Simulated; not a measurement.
## One crystal, many levels of theory: Ge4H (hydrogen-terminated (111) film, 8 layers)

Aim: the gap of Ge4H (hydrogen-terminated (111) film, 8 layers) at several levels of theory on one structure, with the time that each takes.

Method: density functionals, hybrids and G0W0, plane waves, PAW.

**1. The starting structure**

The cell holds 10 atoms: 8 Ge and 2 H. Cell: a = 3.961 Å, b = 3.961 Å, c = 50.600 Å, α = 90.0°, β = 90.0°, γ = 120.0°. It derives from Ge. Vacuum lies along c.

The structure was relaxed with PBEsol (ions only). The runs that relaxed it are not among those shown. The Coulomb interaction is cut off across the vacuum.

The logs state that the PAW files were generated under PBE.

**2. PBEsol on the 6×6×1 mesh**

Levels along a band path and on the mesh show where this functional puts the band edges.

This step: DFT, PBEsol, plane waves, PAW; PAW set soft_1.

input.yaml

```yaml
crystal:
  lattice:
    - [3.9608020663, 0.0, 0.0]
    - [-1.9804010331, 3.4301552088, 0.0]
    - [0.0, 0.0, 50.6]
  atoms:
    - { symbol: Ge, position: [0.3333333333, 0.6666666667, 0.3953385974] }
    - { symbol: Ge, position: [0.0, 0.0, 0.4111032679] }
    - { symbol: Ge, position: [0.0, 0.0, 0.4593520457] }
    - { symbol: Ge, position: [0.6666666667, 0.3333333333, 0.4758093168] }
    - { symbol: Ge, position: [0.6666666667, 0.3333333333, 0.5241906832] }
    - { symbol: Ge, position: [0.3333333333, 0.6666666667, 0.5406479543] }
    - { symbol: Ge, position: [0.3333333333, 0.6666666667, 0.5888967321] }
    - { symbol: Ge, position: [0.0, 0.0, 0.6046614026] }
    - { symbol: H, position: [0.3333333333, 0.6666666667, 0.3646678914] }
    - { symbol: H, position: [0.0, 0.0, 0.6353321086] }
  periodic: [true, true, false]
kpoints:
  mp_grid: { grid: [6, 6, 1] }
  band_path:
    path:
      - [0, 0, 0]
      - [0.5, 0, 0]
      - [0.3333333333333, 0.3333333333333, 0]
      - [0, 0, 0]
    npoints: 10
hamiltonian:
  xc: pbesol
  pseudopotentials: { kind: paw, paw: { folder: soft_1 }, xc_functional: pbe }
scf:
  occupations: { method: fermi_dirac, width: 0.02 }
  n_extra_bands: 7
output:
  eigenvalues: true
  forces: true
  stress: true
  write_density: true
  write_potential: true
  elf: true
  volumetric_format: npy
```

On the command line:

```console
$ dft run input.yaml --threads 3 --pin off --max-ram 92160MiB --backend cuda --events-out ev --progress --plain --runs-dir out --devices 1 --max-vram 13GiB
```

Numbers of over 12 decimals in the logs are rounded to 6 here.

Log:

```text
scf.n_extra_bands = 7 over 57 filled bands (N_el = 114.0): the run solves 64 bands
GPUs: using 1 of 1 available (devices: 1).
Engine: dft, x86_64-unknown-linux-gnu
Pseudopotentials: kind: paw
Pseudopotential: Ge, paw, valence charge 14, recommended cutoff 420 eV (normal), soft_1/Ge.paw
Pseudopotential: H, paw, valence charge 1, recommended cutoff 420 eV (normal), soft_1/H.paw
Functional definition: PBEsol
  exchange = pbesol_x
  correlation = pbesol_c
device memory: the entry about to start is reckoned to put 6.6 GiB on a device that reports 41.6 GiB free (of which the cap on the GPU budget leaves the run 13.0 GiB)
GPU FFT provider: cuFFT
GPU libraries: cuBLAS 13.8.2, cuFFT 12.4.0, cuSOLVER 12.3.4
Crystal: 10 atoms, lattice volume = 687.460 Å³
Basis set: ecut = 420 eV, 13597 PW (Γ), exchange–correlation on 54×54×720 points (8 copies of the dense FFT grid, shifted against one another)
Bands: 64, of which v1, the nominal top of the filled ones, is band 57 counted from 1 (56 counted from 0)
Symmetry: 12 space group operations
Space group: P-3m1 (ITA 164), of the structure as read, at distance tolerance 8.8e-5 Å
k-points: 7 of 36
Non-local potential: Ge, projectors of the file, l = 0: 2, l = 1: 2, l = 2: 3, l = 3: 1
Non-local potential: H, projectors of the file, l = 0: 2, l = 1: 1
PAW form: soft (Blöchl's): semilocal exchange-correlation on the pseudo side does not see the compensation charge
PAW frozen core: Ge, regenerated for the run's functional, and the local potential with it (the file was generated under x = pbe(κ = 0.804, μ = 0.219515), c = pbe(β = 0.066725))
PAW one-centre angular grid: Ge, 590 points (default); XC on 64 Gauss nodes
PAW one-centre angular grid: H, 110 points (default); XC on 64 Gauss nodes
Initial density: superposition of atomic densities (neutral atoms: chi_scale 0, normalization atom)
Initial wavefunctions: pseudopotential atomic-orbital guess
GPU buffer pool allocated for 262440 grid points (all kernels)
GPU transforms: local potential and band sums: pruned to the plane-wave sphere, on 25×27×360
Functional: x = pbesol(κ = 0.804, μ = 0.123457), c = pbesol(β = 0.046)
iter 1 solved again at ethr=2.76e-3 eV; its pass at ethr=3.10e-3 eV (dr2=3.15e0 eV) is discarded
SCF iter   1: F=—  HF=-34059.362136 eV  |F-HF|=—  |Δ(HF+E_count)|=         —  Δρ=2.33e-2  dr2=3.12e0  ethr=2.76e-3  ⟨swp⟩=1.1  Hψ=2631  notcnv=0
preconditioner: auto → Resta (q_TF=auto, 2.022 Å⁻¹)  ε∞=1.5  [insulator: Δε(μ)=0.600 eV  Ē_g=21.329 eV  σ=0.020 eV  W_gap=1.00  n_scr=110 (ndim 8)  ℏωp=15.1 eV  f_vac=0.695  D(μ)=0.00/eV (n_scr^D=0)  ε∞_Penn≈1.5  vacuum switching on, ρ_ref=3.3e-2 e/Å³]
SCF iter   2: F=—  HF=-34058.764864 eV  |F-HF|=—  |Δ(HF+E_count)|=   5.97e-1  Δρ=1.10e-2  dr2=6.79e-1  ethr=2.73e-3  ⟨swp⟩=3.1  Hψ=601  notcnv=0
SCF iter   3: F=—  HF=-34058.673184 eV  |F-HF|=—  |Δ(HF+E_count)|=   9.17e-2  Δρ=2.13e-3  dr2=3.69e-1  ethr=5.95e-4  ⟨swp⟩=4.4  Hψ=825  notcnv=0  defer=8
SCF iter   4: F=—  HF=-34058.627080 eV  |F-HF|=—  |Δ(HF+E_count)|=   4.61e-2  Δρ=1.12e-3  dr2=1.82e-2  ethr=3.24e-4  ⟨swp⟩=4.1  Hψ=673  notcnv=0  defer=10
SCF iter   5: F=—  HF=-34058.625901 eV  |F-HF|=—  |Δ(HF+E_count)|=   1.18e-3  Δρ=4.50e-4  dr2=1.18e-3  ethr=1.60e-5  ⟨swp⟩=3.7  Hψ=702  notcnv=0  defer=10
SCF iter   6: F=—  HF=-34058.626041 eV  |F-HF|=—  |Δ(HF+E_count)|=   1.40e-4  Δρ=1.49e-4  dr2=1.48e-4  ethr=1.04e-6  ⟨swp⟩=3.1  Hψ=835  notcnv=0  defer=10
SCF iter   7: F=—  HF=-34058.626024 eV  |F-HF|=—  |Δ(HF+E_count)|=   1.69e-5  Δρ=3.41e-5  dr2=4.89e-6  ethr=1.30e-7  ⟨swp⟩=2.9  Hψ=661  notcnv=0  defer=10
SCF iter   8: F=—  HF=-34058.626196 eV  |F-HF|=—  |Δ(HF+E_count)|=   1.72e-4  Δρ=9.91e-6  dr2=5.44e-7  ethr=4.29e-9  ⟨swp⟩=3.4  Hψ=970  notcnv=0  defer=10
SCF iter   9: F=-34058.626197 eV  HF=-34058.626197 eV  |F-HF|=3.22e-8  |Δ(HF+E_count)|=   5.30e-7  Δρ=2.22e-6  dr2=3.73e-8  ethr=8.77e-11  ⟨swp⟩=23.1  Hψ=4908  notcnv=0
SCF 1 converged in 9 iterations: F = -34058.626197 eV  dr2 = 3.73e-8
[...]
device memory: the entry about to start is reckoned to put 4.8 GiB on a device that reports 39.3 GiB free (of which the cap on the GPU budget leaves the run 13.0 GiB)
NSCF: frozen V_eff on 31 k-points
WARN: The output density's exchange-correlation potential varies sharply where the density is thin. Do not read a vacuum level from v_tot or v_xc, or from such a field of the output density. On a cell that repeats whose density bears no net charge and no dipole along the vacuum's axis use v_es (v_loc + v_h of the components); under efield.dipole_correction with no amplitude use v_es + v_field, which holds any externa [...]
SCF converged after 9 iterations
Free energy (F): -34058.626197 eV
Harris-Foulkes:  -34058.626197 eV  (|F-HF|=3.22e-8)
Internal energy: -34058.626197 eV  (E = F + TS)
E sigma→0 (E₀):  -34058.626197 eV
Entropy (-TS):   -0.000000 eV (-0.000 meV/atom)
Fermi energy:    -3.961589 eV
--- Per-component energies (eV) ---
  E_band       = -2637.168242
  E_kinetic    = 770.570673
  E_local      = -736129.742955  (includes V_loc(G=0)·N_el)
  E_nonlocal   = 1760.558826
  E_hartree    = 366923.918344
  E_xc         = -585.648549
  E_vxc        = -543.383624  (∫ρ·V_xc dr)
  E_paw        = -15784.800214  (= ΣΔE_a)
  E_vpaw       = -2342.948777  (= ΣTr[D̂ρ^β])
  E_aug_tail   = -0.001693  (compensation charges beyond the density's cutoff)
  E_ewald      = 348979.175869
  E_core_change = 7.343502  (= ΣΔE_core)
  E_smearing   = -0.000000  (= −TS)
  E_closure    = 0.000000  (closes the sum)
  Σ components = -34058.626197   (vs F -34058.626197, Δ=0.00e0)
--- Forces (eV/Å), atoms counted from 1 ---
  atom   1  Ge    -0.00000000     0.00000000     0.00003805
  atom   2  Ge     0.00000000     0.00000000     0.00663401
  atom   3  Ge    -0.00000000     0.00000000    -0.00499326
  atom   4  Ge     0.00000000     0.00000000     0.00699639
  atom   5  Ge    -0.00000000     0.00000000    -0.00699639
  atom   6  Ge     0.00000000     0.00000000     0.00499326
  atom   7  Ge    -0.00000000    -0.00000000    -0.00663401
  atom   8  Ge     0.00000000    -0.00000000    -0.00003805
  atom   9  H     -0.00000000    -0.00000000    -0.00229478
  atom  10  H      0.00000000     0.00000000     0.00229478
  max |Σ_I F_I| component: 2.75e-17 eV/Å
--- 2D stress c σ (N/m, compression-positive) ---
        3.013265      -0.000000       0.000000
       -0.000000       3.013265       0.000000
        0.000000       0.000000       0.000000
  P = ½ c Tr σ = 3.0133 N/m
--- Band table (eV; the first three rows and the last of 7) ---
  k-point 0: bands = [... 53 lower, -4.6499, -4.6499, -4.2274, -4.2274, -3.7097, -3.5058, -3.3523, -3.1549, ... 3 higher]
  k-point 1: bands = [... 53 lower, -5.6535, -5.3293, -5.1634, -4.6991, -2.6328, -2.3988, -2.3434, -2.1461, ... 3 higher]
  k-point 2: bands = [... 53 lower, -6.4270, -5.9121, -5.9091, -5.4281, -3.2539, -3.1091, -2.8163, -2.4478, ... 3 higher]
  k-point 6: bands = [... 53 lower, -7.8224, -6.7794, -6.7794, -6.7589, -2.2796, -2.1589, -2.1589, -0.7431, ... 3 higher]
  ° read free of the cell's end (the report's vacuum.weakly_bound_levels)
```

Run time: 14 s. Hardware: 1 × NVIDIA H100 80GB HBM3 (shared by 6 runs) with 3 threads of AMD EPYC 7R13 (Zen 3), shared host; peak memory 1.2 GiB; 13 s of CPU time.

In the SCF lines HF is the Harris–Foulkes energy and dr2 the Hartree energy of the density residual, in eV; the loop may stop once dr2 is under the threshold and the program's other checks hold. Hψ counts applications of the Hamiltonian.

Numbers from this step:

```
filled bands                    : 57
gap                             : 0.5177 eV
valence top at                  : Γ
conduction bottom at            : Γ
least direct gap                : 0.5177 eV
cell height                     : 50.60 Å
thickness between outer atoms   : 13.70 Å
ionisation potential (top face) : 4.227 eV
electron affinity (top face)    : 3.710 eV
```

Over mesh and path the gap is 0.518 eV, direct, at k = Γ. The program's warnings for this run: xc potential rough in thin density.

**3. PBEsol+SOC on the 6×6×1 mesh**

This run has two-component orbitals with spin-orbit coupling.

This step: DFT, PBEsol with spin-orbit coupling, plane waves, PAW; PAW set soft_1.

input.yaml: that of step 2 with these lines changed.

```diff
@@ -20,14 +20,13 @@
   band_path:
-    path:
-      - [0, 0, 0]
-      - [0.5, 0, 0]
-      - [0.3333333333333, 0.3333333333333, 0]
-      - [0, 0, 0]
-    npoints: 10
+    path: [[0.0, 0.0, 0.0], [0.5, 0.0, 0.0], [0.3333333333, 0.3333333333, 0.0]]
+    npoints: 1
 hamiltonian:
   xc: pbesol
-  pseudopotentials: { kind: paw, paw: { folder: soft_1 }, xc_functional: pbe }
+  pseudopotentials: { kind: paw_fr, paw: { folder: soft_1 }, xc_functional: pbe }
 scf:
   occupations: { method: fermi_dirac, width: 0.02 }
-  n_extra_bands: 7
+  n_extra_bands: 14
+magnetization:
+  noncollinear: true
+  spin_orbit: true
 output:
@@ -36,5 +35 @@
   stress: true
-  write_density: true
-  write_potential: true
-  elf: true
-  volumetric_format: npy
```

Log:

```text
[...]
GPUs: using 1 of 1 available (devices: 1).
[...]
non-collinear run that drives no moment, with spin-orbit: no starting moment large enough to seed its density (crystal.atoms[].spin), no starting occupations that ask for one, no magnetisation constraint and no magnetic field, so the semilocal B_xc is pinned to zero
[...]
GPU FFT provider: cuFFT
GPU libraries: cuBLAS 13.8.2, cuFFT 12.4.0, cuSOLVER 12.3.4
Crystal: 10 atoms, lattice volume = 687.460 Å³
Basis set: ecut = 420 eV, 13597 PW (Γ), exchange–correlation on 54×54×720 points (8 copies of the dense FFT grid, shifted against one another)
Bands: 128, of which v1, the nominal top of the filled ones, is band 114 counted from 1 (113 counted from 0)
Symmetry: 12 space group operations + 12 with time reversal
[...]
k-points: 7 of 36
[...]
atom   8  Ge     0.00000000     0.00000000     0.00023537
  atom   9  H     -0.00000000    -0.00000000    -0.00053244
  atom  10  H      0.00000000     0.00000000     0.00053244
  max |Σ_I F_I| component: 1.40e-17 eV/Å
--- 2D stress c σ (N/m, compression-positive) ---
        2.985785      -0.000000       0.000000
       -0.000000       2.985785       0.000000
        0.000000       0.000000       0.000000
  P = ½ c Tr σ = 2.9858 N/m
--- Band table (eV; the first three rows and the last of 7) ---
  k-point 0: bands = [... 110 lower, -4.3177, -4.3177, -4.1280, -4.1280, -3.7080, -3.7080, -3.5043, -3.5043, ... 10 higher]
  k-point 1: bands = [... 110 lower, -5.1569, -5.1569, -4.6926, -4.6926, -2.6334, -2.6334, -2.3991, -2.3991, ... 10 higher]
  k-point 2: bands = [... 110 lower, -5.8855, -5.8855, -5.4178, -5.4178, -3.2525, -3.2525, -3.1079, -3.1079, ... 10 higher]
  k-point 6: bands = [... 110 lower, -6.7771, -6.7771, -6.7587, -6.7587, -2.2791, -2.2791, -2.1620, -2.1620, ... 10 higher]
  ° read free of the cell's end (the report's vacuum.weakly_bound_levels)
[key lines of the parts left out:]
SCF converged after 9 iterations
Magnetization: |M| = 0.0000 μB,  M = (+0.0000, +0.0000, +0.0000) μB
Free energy (F): -34059.379696 eV
Fermi energy:    -3.918039 eV
```

Run time: 12 s. Hardware: 1 × NVIDIA H100 80GB HBM3 (shared by 6 runs) with 3 threads; peak memory 1.3 GiB; 23 s of CPU time.

This step gave:

```
gap                             : 0.4200 eV
valence top at                  : Γ
conduction bottom at            : Γ
least direct gap                : 0.4200 eV
cell height                     : 50.60 Å
thickness between outer atoms   : 13.70 Å
ionisation potential (top face) : 4.128 eV
electron affinity (top face)    : 3.708 eV
```

Over mesh and listed points the gap is 0.420 eV, direct, at k = Γ. PBEsol+SOC against PBEsol: 0.420 − 0.518 = −0.098 eV, with the same mesh, set of files (read in its fully relativistic form for the spin-orbit run) and cutoff, and both edges at the same k points. The spin-orbit run sees mesh and listed points alone, so its gap is an upper bound: the coupling can move an edge off these points, and the change over the zone, its sign included where it is small, is not known.

**4. HSE06 on the 6×6×1 mesh**

HSE06 mixes in a quarter of exact exchange at short range.

This step: DFT, HSE06, plane waves, PAW; PAW set soft_1.

input.yaml: that of step 3 with these lines changed.

```diff
@@ -23,13 +23,8 @@
 hamiltonian:
-  xc: pbesol
-  pseudopotentials: { kind: paw_fr, paw: { folder: soft_1 }, xc_functional: pbe }
+  xc: hse06
+  pseudopotentials: { kind: paw, paw: { folder: soft_1 } }
 scf:
-  occupations: { method: fermi_dirac, width: 0.02 }
-  n_extra_bands: 14
-magnetization:
-  noncollinear: true
-  spin_orbit: true
+  occupations: { method: fixed }
+  n_extra_bands: 7
 output:
   eigenvalues: true
-  forces: true
-  stress: true
```

Log:

```text
[...]
GPUs: using 1 of 1 available (devices: 1).
[...]
davidson cushion auto → on  (no smearing: the cushion is to keep the highest requested band from converging to the state above it; pin scf.eigensolver.cushion to override)
[...]
GPU FFT provider: cuFFT
GPU libraries: cuBLAS 13.8.2, cuFFT 12.4.0, cuSOLVER 12.3.4
Crystal: 10 atoms, lattice volume = 687.460 Å³
Basis set: ecut = 420 eV, 13597 PW (Γ)
[...]
k-point 0: bands = [... 53 lower, -5.0290, -5.0290, -4.5783, -4.5783, -3.3350, -3.1003, -2.8497, -2.7337, ... 3 higher]
  k-point 1: bands = [... 53 lower, -6.1151, -5.7587, -5.5796, -5.0806, -2.2132, -2.0832, -1.9839, -1.7362, ... 3 higher]
  k-point 2: bands = [... 53 lower, -6.9646, -6.3993, -6.3787, -5.8754, -2.9710, -2.7467, -2.5139, -2.0848, ... 3 higher]
  k-point 6: bands = [... 53 lower, -8.5766, -7.3327, -7.3327, -7.3047, -1.9179, -1.7983, -1.7983, -0.2910, ... 3 higher]
  the weakly bound empty levels are not read free of the cell's end (exact_exchange)
[key lines of the parts left out:]
Free energy (F): -34398.195477 eV
Fermi energy:    -4.578296 eV
```

It took 79 s on 1 × NVIDIA H100 80GB HBM3 (shared by 6 runs) with 3 threads; peak memory 2.2 GiB.

This step gave:

| Quantity | Value |
| --- | --- |
| gap | 1.243 eV |
| valence top at | Γ |
| conduction bottom at | Γ |
| least direct gap | 1.243 eV |
| ionisation potential (top face) | 4.578 eV |
| electron affinity (top face) | 3.335 eV |
| exact-exchange fraction | 0.25 |

Over mesh and listed points the gap is 1.243 eV, direct, at k = Γ. HSE06 against PBEsol: 1.243 − 0.518 = +0.725 eV, with the same mesh, files and cutoff, and both edges at the same k points.

**5. G0W0@PBEsol, 6×6×1 mesh, 1013 empty bands, screening to 75 eV, PAW set soft_1 files**

G0W0 replaces the xc potential by a self-energy built once from the orbitals of the start. Levels are corrected in the window of bands that the input names, at points of the mesh.

This step: G0W0 on PBEsol, plane waves, PAW; PAW set soft_1.

input.yaml: that of step 4 with these lines changed.

```diff
@@ -19,12 +19,13 @@
   mp_grid: { grid: [6, 6, 1] }
-  band_path:
-    path: [[0.0, 0.0, 0.0], [0.5, 0.0, 0.0], [0.3333333333, 0.3333333333, 0.0]]
-    npoints: 1
 hamiltonian:
-  xc: hse06
-  pseudopotentials: { kind: paw, paw: { folder: soft_1 } }
+  xc: pbesol
+  pseudopotentials: { kind: paw, paw: { folder: soft_1 }, xc_functional: pbe }
 scf:
   occupations: { method: fixed }
-  n_extra_bands: 7
-output:
-  eigenvalues: true
+  convergence: { dr2_threshold: 1.0e-10 }
+gw:
+  n_empty_bands: 1013
+  ecut_chi: 75.0
+  qp_bands: [v3, c3]
+  qp_kpoints: band_edges
+  screening: { model: contour_deformation }
```

Log:

```text
GPUs: using 1 of 1 available (devices: 1).
[...]
GPU FFT provider: cuFFT
GPU libraries: cuBLAS 13.8.2, cuFFT 12.4.0, cuSOLVER 12.3.4
Crystal: 10 atoms, lattice volume = 687.460 Å³
Basis set: ecut = 420 eV, 13597 PW (Γ)
Bands: 69, of which v1, the nominal top of the filled ones, is band 57 counted from 1 (56 counted from 0)
Symmetry: 12 space group operations
[...]
k-points: 7 of 36
[...]
1    56     -5.1633   -15.2142     1.0517   -13.8642  0.7199    -5.4685    -5.4616  root
[...]
6    57     -6.7588   -14.7894     1.6121   -12.8474  0.7111    -7.0956    -7.0887  root
     6    58     -2.2794    -7.6514    -3.8310   -11.7294  0.7359    -2.0287    -2.0324  root
     6    59     -2.1588    -7.6056    -3.8406   -11.6964  0.7340    -1.9045    -1.9085  root
     6    60     -2.1588    -7.6056    -3.8406   -11.6964  0.7340    -1.9045    -1.9085  root
[key lines of the parts left out:]
SCF converged after 12 iterations
Free energy (F): -34058.626228 eV
Fermi energy:    -4.227217 eV
```

Wall time 2.5 min (1 × NVIDIA H100 80GB HBM3 (shared by 6 runs) with 3 threads); peak memory 4.4 GiB; 4 min of CPU time.

Numbers from this step:

* bands summed: 1070
* plane waves in the screening matrix: 1001
* G0W0 gap over the corrected points: 1.181 eV
* k of the valence top: 0, 0, 0
* k of the conduction bottom: 0, 0, 0
* starting gap on the mesh: 0.5177 eV
* Z at the valence top: 0.7325
* Z at the conduction bottom: 0.7377
* least direct G0W0 gap over the corrected points: 1.181 eV

Over 5 of 7 irreducible mesh points the G0W0 gap is 1.181 eV, direct, at k = Γ. The PBEsol gap of this run on the mesh is 0.518 eV. The two states that bound the G0W0 gap lie that far apart at the start, so the correction of the gap is 1.181 − 0.518 = +0.663 eV.

(Part 1 of 2 ends here.)

[Paths, hosts, dates, memory and timing lines, banners, echoed tables and standing remarks are left out of the program output.]

[Logs are printed without paths, hosts, clocks, repeated set-up lines and the standing remarks that a program may print on its own settings, such as how far it seeks lower states.]

[Runs of the session that timed out or met a known fault of the program may be left out.]

[Cells called generated may have been cut or substituted from an entry of the Crystallography Open Database or the Materials Project.]

[Hosts, paths, dates, database ids (printed as entryN), source tags and the programs' standing remarks are cut or masked in the printed files.]
